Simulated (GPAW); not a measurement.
Entries from a set of simulations; values are calculated unless marked as measured.

### STM contrast on BiCl3 monolayer

The cell holds 8 atoms: 6 Cl and 2 Bi. Cell: a = 7.129 Å, b = 7.129 Å, c = 21.137 Å, α = 90.0°, β = 90.0°, γ = 120.0°. Vacuum lies along c.

```xyz
8
Lattice="7.1287 0.0000 0.0000 -3.5644 6.1736 0.0000 0.0000 0.0000 21.1375" Properties=species:S:1:pos:R:3
Cl    4.5010    0.0000    9.0000
Cl   -2.2505    3.8980    9.0000
Cl    1.3138    2.2756    9.0000
Bi    0.0000    4.1158   10.5687
Bi    3.5644    2.0579   10.5687
Cl    2.6277    0.0000   12.1375
Cl   -1.3138    2.2756   12.1375
Cl    2.2505    3.8980   12.1375
```

```yaml
method: GPAW, PAW setups; slab in vacuum (and 1 further level or step)
program: GPAW 26.7.0
settings_of_one_run: mode pw, cutoff 400 eV, PBE, k mesh (6, 6), fermi-dirac smearing, smearing width 0.05 eV, nbands 160, dipole on, probe 6.8 Å, height 3.5 Å, vac 9 Å, STM (-1.5, 2) V
cost: 2 runs, 1.5 h in all on 1 thread of Arm Neoverse V1, shared host (the runs of this entry)
notes: The images are of Tersoff-Hamann type: an s-wave tip, no tip-sample forces, heights closer than in a microscope. The layer’s cell and atoms come from the relaxation; spin-orbit coupling and temperature are left out.
work_function_both_faces_fermi_level_placed_in_the_gap_by_the_smearing: 5.46 eV
ionisation_energy_from_the_upper_face_highest_filled_level_on_the_mesh: 7.79 eV
electron_affinity_from_the_upper_face_lowest_empty_kohn_sham_level_on_the_mesh: 4.44 eV
dipole_along_the_normal: -4.2e-4 e Å
corrugation_at_2_v: 0.644 Å
```

At 2 V the tip height varies by 0.64 Å over the cell. Negative sample bias images filled states, positive bias empty ones. The levels nearest the Fermi level on the mesh lie 3.35 eV apart, so the slab is gapped there: the smearing puts the Fermi level inside the gap, and from either face the ionisation energy is the work function plus 2.3 eV. Both are Kohn-Sham levels on the mesh, and semilocal gaps are too small, so the affinity tends to come out too large and the ionisation energy too small.

[Logs are printed without paths, hosts, clocks, repeated set-up lines and the standing remarks that a program may print on its own settings, such as how far it seeks lower states.]

[Hosts, paths, dates, database ids (printed as entryN), source tags and the programs' standing remarks are cut or masked in the printed files.]
